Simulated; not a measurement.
# 1T-SrI2 monolayer in a perpendicular field

Wanted: the out-of-plane response of the 1T-SrI2 monolayer. A positive field points along +c.

Calculated with an electronic-structure code; plane-wave DFT, PBE-D3(BJ), built-in PAW.

This is a report of a sequence of runs, with most program output left out.

### Step 1. Set-up

The cell holds 3 atoms: 2 I and 1 Sr. Its edges and angles: a = 4.522 Å, b = 4.522 Å, c = 38.812 Å, α = 90.0°, β = 90.0°, γ = 120.0°. Vacuum lies along c.

Structure file:

```cif
data_structure
_symmetry_space_group_name_H-M 'P 1'
_symmetry_Int_Tables_number 1
_cell_length_a 4.5224
_cell_length_b 4.5224
_cell_length_c 38.8124
_cell_angle_alpha 90.000
_cell_angle_beta 90.000
_cell_angle_gamma 120.000
_cell_volume 687.44
loop_
_atom_site_label
_atom_site_type_symbol
_atom_site_fract_x
_atom_site_fract_y
_atom_site_fract_z
_atom_site_occupancy
I1 I 0.66667 0.33333 0.44960 1
Sr2 Sr 0.00000 0.00000 0.50000 1
I3 I 0.33333 0.66667 0.55040 1
```

### Step 2. Relaxation

The starting cell is a guess, so the in-plane lattice and the atoms are relaxed first, with the slab cut off from its images along the normal.

Input file input.yaml:

```yaml
crystal:
  lattice:
    - [4.522365, 0.0, 0.0]
    - [-2.2611825, 3.9164829752, 0.0]
    - [0.0, 0.0, 38.8123622131]
  atoms:
    - { symbol: I, position: [0.6666666667, 0.3333333333, 0.4495990196] }
    - { symbol: Sr, position: [0.0, 0.0, 0.5] }
    - { symbol: I, position: [0.3333333333, 0.6666666667, 0.5504009804] }
  periodic: [true, true, false]
kpoints:
  mp_grid: { grid: [12, 12, 1] }
hamiltonian:
  xc: pbe
  dispersion: d3bj
scf:
  occupations: { method: fermi_dirac, width: 0.05 }
  convergence: { dr2_threshold: 1.0e-09 }
relax:
  f_tol: 0.004
  max_steps: 90
  cell: {}
output:
  write_potential: true
  write_density: true
  volumetric_format: npy
```

The run is started by

```console
$ dft run input.yaml --threads 2 --pin off --max-ram 3072MiB --backend cpu --events-out ev --progress --plain --runs-dir out
```

Elapsed: 53 s, on 2 threads of Arm Neoverse V2, shared host; peak memory 0.94 GiB.

Step by step:

| step | energy less that of the first step (eV) | largest force component (eV/Å) | volume (Å³) |
| --- | --- | --- | --- |
| 1 | 0.0000 | 0.0878 | 687.44 |
| 2 | -0.0212 | 0.0199 | 703.13 |
| 3 | -0.0383 | 0.0735 | 730.33 |
| 4 | -0.0433 | 0.0197 | 745.73 |
| 5 | -0.0436 | 0.0001 | 748.62 |
| 6* | -0.0442 | 0.0001 | 748.62 |

Relaxation steps marked * repeat the geometry before them on a plane-wave basis chosen anew for their cell, so energy and pressure can jump there.

Forces are held to the 12 operations that the run works with; a distortion that breaks them can't arise in this run.

| cell as run | before | after | change |
| --- | --- | --- | --- |
| a (Å) | 4.522 | 4.719 | +4.4 % |
| b (Å) | 4.522 | 4.719 | +4.4 % |

The atoms that moved most (Å, along periodic axes as changes of fractional coordinates times the final cell, across vacuum about the mean position):

| atom | dx | dy | dz | length |
| --- | --- | --- | --- | --- |
| I1 | 0.000 | 0.000 | 0.128 | 0.128 |
| I3 | 0.000 | 0.000 | -0.128 | 0.128 |

The relaxed structure:

```xyz
3
Lattice="4.7193 0.0000 0.0000 -2.3597 4.0871 0.0000 0.0000 0.0000 38.8124" Properties=species:S:1:pos:R:3
I     2.3597    1.3624   17.5777
Sr    0.0000    0.0000   19.4062
I     0.0000    2.7247   21.2347
```

Numbers from this step:

- gap on the k-mesh: 4.208 eV

The lattice constant a goes from 4.522 to 4.719 Å.

### Step 3. Atoms held, field 0

A sawtooth potential applies the field, turning back in the middle of the vacuum. With the dipole correction the typed value is the field outside the slab. The induced dipole is small, so the SCF threshold is tight.

The cell differs from the one that the last finished run ended in (c 38.812 → 21.657 Å).

Input file input.yaml:

```yaml
crystal:
  lattice:
    - [4.7193385033, 0.0, 0.0]
    - [-2.3596692517, 4.0870670329, 0.0]
    - [0.0, 0.0, 21.6569413103]
  atoms:
    - { symbol: I, position: [0.6666666667, 0.3333333333, 0.4155711497] }
    - { symbol: Sr, position: [0.0, 0.0, 0.5] }
    - { symbol: I, position: [0.3333333333, 0.6666666667, 0.5844288503] }
kpoints:
  mp_grid: { grid: [12, 12, 1] }
  band_path:
    path: [[0, 0, 0], [0.5, 0, 0], [0.33333333, 0.33333333, 0], [0, 0, 0]]
    npoints: 16
hamiltonian:
  xc: pbe
  dispersion: d3bj
scf:
  occupations: { method: fermi_dirac, width: 0.02585 }
  convergence: { dr2_threshold: 1.0e-10 }
efield:
  axis: 3
  dipole_correction: true
  ramp_position: 0.97
  ramp_width: 0.06
  amplitude: 0
output:
  dos: { projected: true, e_range: [-6, 5] }
  write_potential: true
  write_density: true
  volumetric_format: npy
  elf: true
```

The job ended after 20 s (2 threads; peak memory 0.68 GiB).

Numbers from this step:

```
dipole along the normal            : 5.02e-7 e·Å
gap along the path                 : 4.208 eV
smallest direct gap along the path : 4.610 eV
ionisation energy, upper face      : 6.849 eV
electron affinity, upper face      : 2.641 eV
gap, the smaller of path and mesh  : 4.208 eV
```

Running mean over a fixed 2.7 Å (it still follows the layers) of the planar mean; the ramp of the sawtooth is left out. Table of electron's electrostatic potential energy less the Fermi level by z:

z (Å), electron's electrostatic potential energy less the Fermi level (eV) and a bar from the least value:
```
      3.0       4.75 ##############################
      3.5       4.75 ##############################
      4.0       4.75 ##############################
      4.5       4.74 ##############################
      5.0       4.74 ##############################
      5.5       4.74 ##############################
      6.0       4.70 ##############################
      6.5       4.56 #############################
      7.0       3.99 ############################
      7.5       3.05 #########################
      8.0       2.01 #####################
      8.5       0.78 ##################
      9.0      -0.62 #############
      9.5      -2.86 ######
     10.0      -4.41 #
     10.5      -4.81 
     11.0      -4.87 
     11.5      -4.60 #
     12.0      -3.52 ####
     12.5      -1.25 ###########
     13.0       0.40 ################
     13.5       1.63 ####################
     14.0       2.75 ########################
     14.5       3.71 ###########################
     15.0       4.45 #############################
     15.5       4.68 ##############################
     16.0       4.73 ##############################
     16.5       4.74 ##############################
     17.0       4.74 ##############################
     17.5       4.75 ##############################
     18.0       4.75 ##############################
     18.5       4.75 ##############################
```

The density of states has structure finer than the step of the table below, so its rows give means over 0.25 eV, whole bins alone (the curve runs from -6 to 3.26 eV). Peaks (eV: height): -3.600: 10.8, -3.520: 13.4, -3.300: 23.0, -2.860: 18.0, -2.770: 23.3, -2.550: 14.7, -2.220: 12.6.

Density of states against energy, zero at the Fermi level of the run, which the smearing sets inside the gap; means over each step:

energy (eV), density of states (states/eV a cell) and a bar:
```
    -4.25        0.0 
    -4.00        0.0 
    -3.75        3.4 #######
    -3.50        4.7 ##########
    -3.25        6.0 ############
    -3.00        3.3 #######
    -2.75       14.6 ##############################
    -2.50        8.8 ##################
    -2.25        5.5 ###########
    -2.00        0.1 
    -1.75        0.0 
    -1.50        0.0 
    -1.25        0.0 
    -1.00        0.0 
    -0.75        0.0 
    -0.50        0.0 
    -0.25        0.0 
     0.00        0.0 
     0.25        0.0 
     0.50        0.0 
     0.75        0.0 
     1.00        0.0 
     1.25        0.0 
     1.50        0.0 
     1.75        0.0 
     2.00        0.0 
     2.25        1.8 ####
     2.50        2.4 #####
     2.75        2.9 ######
     3.00        1.9 ####
```

Projected DOS per atom over height of the atomic layer and energy from the Fermi level. Layers: I Sr I from below.

Ten even steps from '0' (0.00 states/eV) to '9' (5.11 states/eV), each cell a mean:
```
000
000
000
000
000
000
000
000
000
000
000
000
000
707
909
404
313
000
000
000
000
000
```
Columns: height of the atomic layer (Å) from 9 to 12.7; rows upwards: energy from the Fermi level (eV) from -5.96 to 3.22.

The electronic bands at the labelled points (eV, zero at the Fermi level of the run, which the smearing sets inside the gap):

| point | band 19 | band 20 | band 21 | band 22 | band 23 | band 24 | band 25 | band 26 |
| --- | --- | --- | --- | --- | --- | --- | --- | --- |
| Γ | -2.73 | -2.33 | -2.10 | -2.10 | 2.51 | 3.05 | 3.05 | 3.31 |
| halfway | -2.82 | -2.72 | -2.34 | -2.25 | 2.45 | 3.47 | 3.69 | 3.69 |
| M | -2.71 | -2.69 | -2.60 | -2.55 | 2.10 | 3.94 | 3.98 | 4.52 |
| halfway | -2.88 | -2.77 | -2.65 | -2.61 | 2.53 | 3.82 | 3.91 | 4.62 |
| K | -3.29 | -2.78 | -2.66 | -2.66 | 3.36 | 3.46 | 3.46 | 4.79 |
| halfway | -2.88 | -2.77 | -2.48 | -2.27 | 2.78 | 3.03 | 3.76 | 4.02 |
| Γ | -2.73 | -2.33 | -2.10 | -2.10 | 2.51 | 3.05 | 3.05 | 3.31 |

Valence density in the ca plane at fractional y = 0.000, with atoms of Sr within 0.2 Å of it. It is the smooth field of the valence electrons, not physical close to the nuclei.

Ten steps, logarithmic in the rise over the least value, from '0' (0.0 e/Å³) to '9' (2.5 e/Å³), each cell a mean:
```
00000000000000000001147999974110000000000000
00000000000000000011235899853211000000000000
00000000000000000122223566432222100000000000
00000000000000001233333222233333210000000000
00000000000000001234443222234443210000000000
00000000000000012344443222234444321000000000
00000000000000012344443222234444311000000000
00000000000000001234433222233433210000000000
00000000000000001123333344333332110000000000
00000000000000000112224677642221100000000000
00000000000000000001136999963110000000000000
00000000000000000001147999974100000000000000
```
Columns run along c (16.0 Å, from fractional 0.09 to 0.83 of the cell), rows up along a (4.7 Å). Atoms in or near the plane, at fractional coordinates: Sr at (0.50, 0.00).

Electrostatic potential energy in the ca plane at fractional y = 0.000, with atoms of Sr within 0.2 Å of it. With pseudopotentials it is smooth inside the atoms' cores, unlike the true potential.

Values in eV, 7 rows by 16 columns, each cell a mean:
```
  3   3   3   3   3   3   2  -2 -23 -26  -4   2   3   3   3   3
  3   3   3   3   3   3   2   0  -8 -10  -1   2   3   3   3   3
  3   3   3   3   3   3   2   0   0   0   0   1   3   3   3   3
  3   3   3   3   3   3   1  -1   1   1  -1   0   3   3   3   3
  3   3   3   3   3   3   2   0  -1  -2   0   2   3   3   3   3
  3   3   3   3   3   3   2   0 -13 -15  -2   2   3   3   3   3
  3   3   3   3   3   3   2  -3 -24 -27  -5   2   3   3   3   3
```
Columns run along c (16.0 Å, from fractional 0.09 to 0.83 of the cell; values clipped at the 3rd and 97th percentile), rows up along a (4.7 Å). Atoms in or near the plane, at fractional coordinates: Sr at (0.50, 0.00).

ELF in the ca plane at fractional y = 0.000, with atoms of Sr within 0.2 Å of it. It is the smooth field of the valence electrons, not physical close to the nuclei.

Values, 7 rows by 16 columns, each cell a mean:
```
0.00 0.00 0.00 0.00 0.00 0.00 0.03 0.08 0.70 0.71 0.16 0.03 0.01 0.00 0.00 0.00
0.00 0.00 0.00 0.00 0.00 0.06 0.29 0.30 0.29 0.35 0.25 0.33 0.09 0.01 0.00 0.00
0.00 0.00 0.00 0.00 0.02 0.24 0.63 0.71 0.25 0.17 0.67 0.67 0.31 0.03 0.00 0.00
0.00 0.00 0.00 0.00 0.03 0.30 0.69 0.75 0.37 0.27 0.74 0.72 0.38 0.05 0.00 0.00
0.00 0.00 0.00 0.00 0.01 0.19 0.57 0.64 0.18 0.12 0.58 0.61 0.25 0.02 0.00 0.00
0.00 0.00 0.00 0.00 0.00 0.03 0.17 0.17 0.46 0.55 0.16 0.20 0.05 0.00 0.00 0.00
0.00 0.00 0.00 0.00 0.00 0.00 0.01 0.09 0.68 0.62 0.20 0.01 0.00 0.00 0.00 0.00
```
Columns run along c (16.0 Å, from fractional 0.09 to 0.83 of the cell), rows up along a (4.7 Å). Atoms in or near the plane, at fractional coordinates: Sr at (0.50, 0.00).

The gap is 4.21 eV, with the valence edge 6.85 eV and the conduction edge 2.64 eV under the upper vacuum level. Spin-orbit coupling, left out in this run, matters for the bands of elements this heavy.

### Step 4. Single point, field 0.1 V/Å

Changes to input.yaml since step 3:

```diff
@@ -25,5 +25,4 @@
   ramp_width: 0.06
-  amplitude: 0
+  amplitude: 0.1
 output:
-  dos: { projected: true, e_range: [-6, 5] }
   write_potential: true
@@ -31,2 +30 @@
   volumetric_format: npy
-  elf: true
```

Elapsed: 19 s, on 2 threads; peak memory 0.63 GiB.

The dipole is 0.0539 e·Å, and the gap 4.205 eV.

### Step 5. Atoms held, field -0.1 V/Å

Changes to input.yaml since step 4:

```diff
@@ -25,3 +25,3 @@
   ramp_width: 0.06
-  amplitude: 0.1
+  amplitude: -0.1
 output:
```

Elapsed: 19 s, on 2 threads; peak memory 0.63 GiB.

The dipole is -0.0539 e·Å, and the gap 4.205 eV.

### Step 6. Response, atoms held

This step: plane-wave DFT, PBE-D3(BJ), built-in PAW; response to a field along the normal, atoms held.

The dipoles give the slope, and the difference of two potentials shows where the field is screened.

This step gave:

```
equivalent conductor thickness p/(ε₀AE) : 5.057 Å
distance between the outer atoms        : 3.657 Å
```

Dipole of the cell against applied field:

| applied field (V/Å) | dipole of the cell (e·Å) |
| --- | --- |
| -0.1000 | -0.0539 |
| 0.0000 | 5.0e-7 |
| 0.1000 | 0.0539 |

Local field over the applied field, running mean. From the potentials at -0.1 and 0.1 V/Å; running mean over 2.5 Å. The local field over applied field by z:

| z (Å) | local field over applied field |
| --- | --- |
| 4.5 | 0.999 |
| 5.0 | 0.996 |
| 5.5 | 0.988 |
| 6.0 | 0.965 |
| 6.5 | 0.909 |
| 7.0 | 0.800 |
| 7.5 | 0.652 |
| 8.0 | 0.489 |
| 8.5 | 0.341 |
| 9.0 | 0.240 |
| 9.5 | 0.210 |
| 10.0 | 0.226 |
| 10.5 | 0.247 |
| 11.0 | 0.249 |
| 11.5 | 0.234 |
| 12.0 | 0.213 |
| 12.5 | 0.224 |
| 13.0 | 0.302 |
| 13.5 | 0.439 |
| 14.0 | 0.601 |
| 14.5 | 0.757 |
| 15.0 | 0.881 |
| 15.5 | 0.952 |
| 16.0 | 0.983 |
| 16.5 | 0.994 |
| 17.0 | 0.998 |
| 17.5 | 0.999 |

Electrons, planar mean, per unit field. The induced electron density by z:

| z (Å) | induced electron density (e/Å³ per V/Å) |
| --- | --- |
| 4.04 | 1.4e-6 |
| 4.48 | 4.3e-6 |
| 4.76 | 8.8e-6 |
| 5.20 | 2.5e-5 |
| 5.49 | 5.0e-5 |
| 5.92 | 1.3e-4 |
| 6.21 | 2.5e-4 |
| 6.64 | 6.1e-4 |
| 6.93 | 0.00106 |
| 7.36 | 0.00213 |
| 7.65 | 0.00293 |
| 8.09 | 0.00299 |
| 8.37 | 0.00186 |
| 8.81 | 0.00115 |
| 9.24 | -2.3e-4 |
| 9.53 | -3.3e-4 |
| 9.96 | -0.00119 |
| 10.25 | -0.00117 |
| 10.68 | -3.4e-4 |
| 10.97 | 3.4e-4 |
| 11.41 | 0.00117 |
| 11.69 | 0.00119 |
| 12.13 | 3.3e-4 |
| 12.42 | 2.3e-4 |
| 12.85 | -0.00115 |
| 13.28 | -0.00186 |
| 13.57 | -0.00299 |
| 14.00 | -0.00293 |
| 14.29 | -0.00213 |
| 14.73 | -0.00106 |
| 15.02 | -6.1e-4 |
| 15.45 | -2.5e-4 |
| 15.74 | -1.3e-4 |
| 16.17 | -5.0e-5 |
| 16.46 | -2.5e-5 |
| 16.89 | -8.8e-6 |
| 17.18 | -4.3e-6 |
| 17.61 | -1.4e-6 |

The smaller of the gaps on the path and on the k-mesh, counted as 0 under 0.03 eV; in a wide-gap layer a fall can come from a state in the tilted vacuum. The gap stays at 4.21 eV for applied field from -0.1 to 0.1 V/Å.

By hand: between -0.1 and 0.1 V/Å the dipole changes by 0.1078 e·Å, a slope of 0.5391 e·Å²/V. A perfect conductor of thickness t has p = ε₀AEt, so t = 180.95 × 0.5391 / 19.288 = 5.06 Å (e/ε₀ = 180.95 V·Å, A in Å²).

The induced dipole is that of a conductor 5.06 Å thick.

### Step 7. Summary of results

| Property | Result |
| --- | --- |
| gap without field | 4.21 eV |
| ionisation energy, upper face | 6.85 eV |
| electron affinity, upper face | 2.64 eV |
| equivalent conductor thickness, atoms held | 5.06 Å |

**Reading.** The induced dipole equals that of a perfect conductor 5.06 Å thick, while the outer atoms lie 3.66 Å apart; an out-of-plane ε follows only once a thickness t is chosen, by 1 − 1/ε = 5.06 Å / t. The gap stays within 0.01 eV of 4.21 eV over the fields run, up to 0.1 V/Å in size. Semilocal functionals give gaps that are too small, and excitons are not included. Spin-orbit coupling is left out, which matters for the bands of elements this heavy.

[Logs are printed without paths, hosts, clocks, repeated set-up lines and the standing remarks that a program may print on its own settings, such as how far it seeks lower states.]

[Hosts, paths, dates, database ids (printed as entryN), source tags and the programs' standing remarks are cut or masked in the printed files.]

[Maps of the electrostatic potential energy from the program leave out the sawtooth potential of an applied field or a dipole correction, so their vacuum need not be flat; planar profiles and work functions include it.]
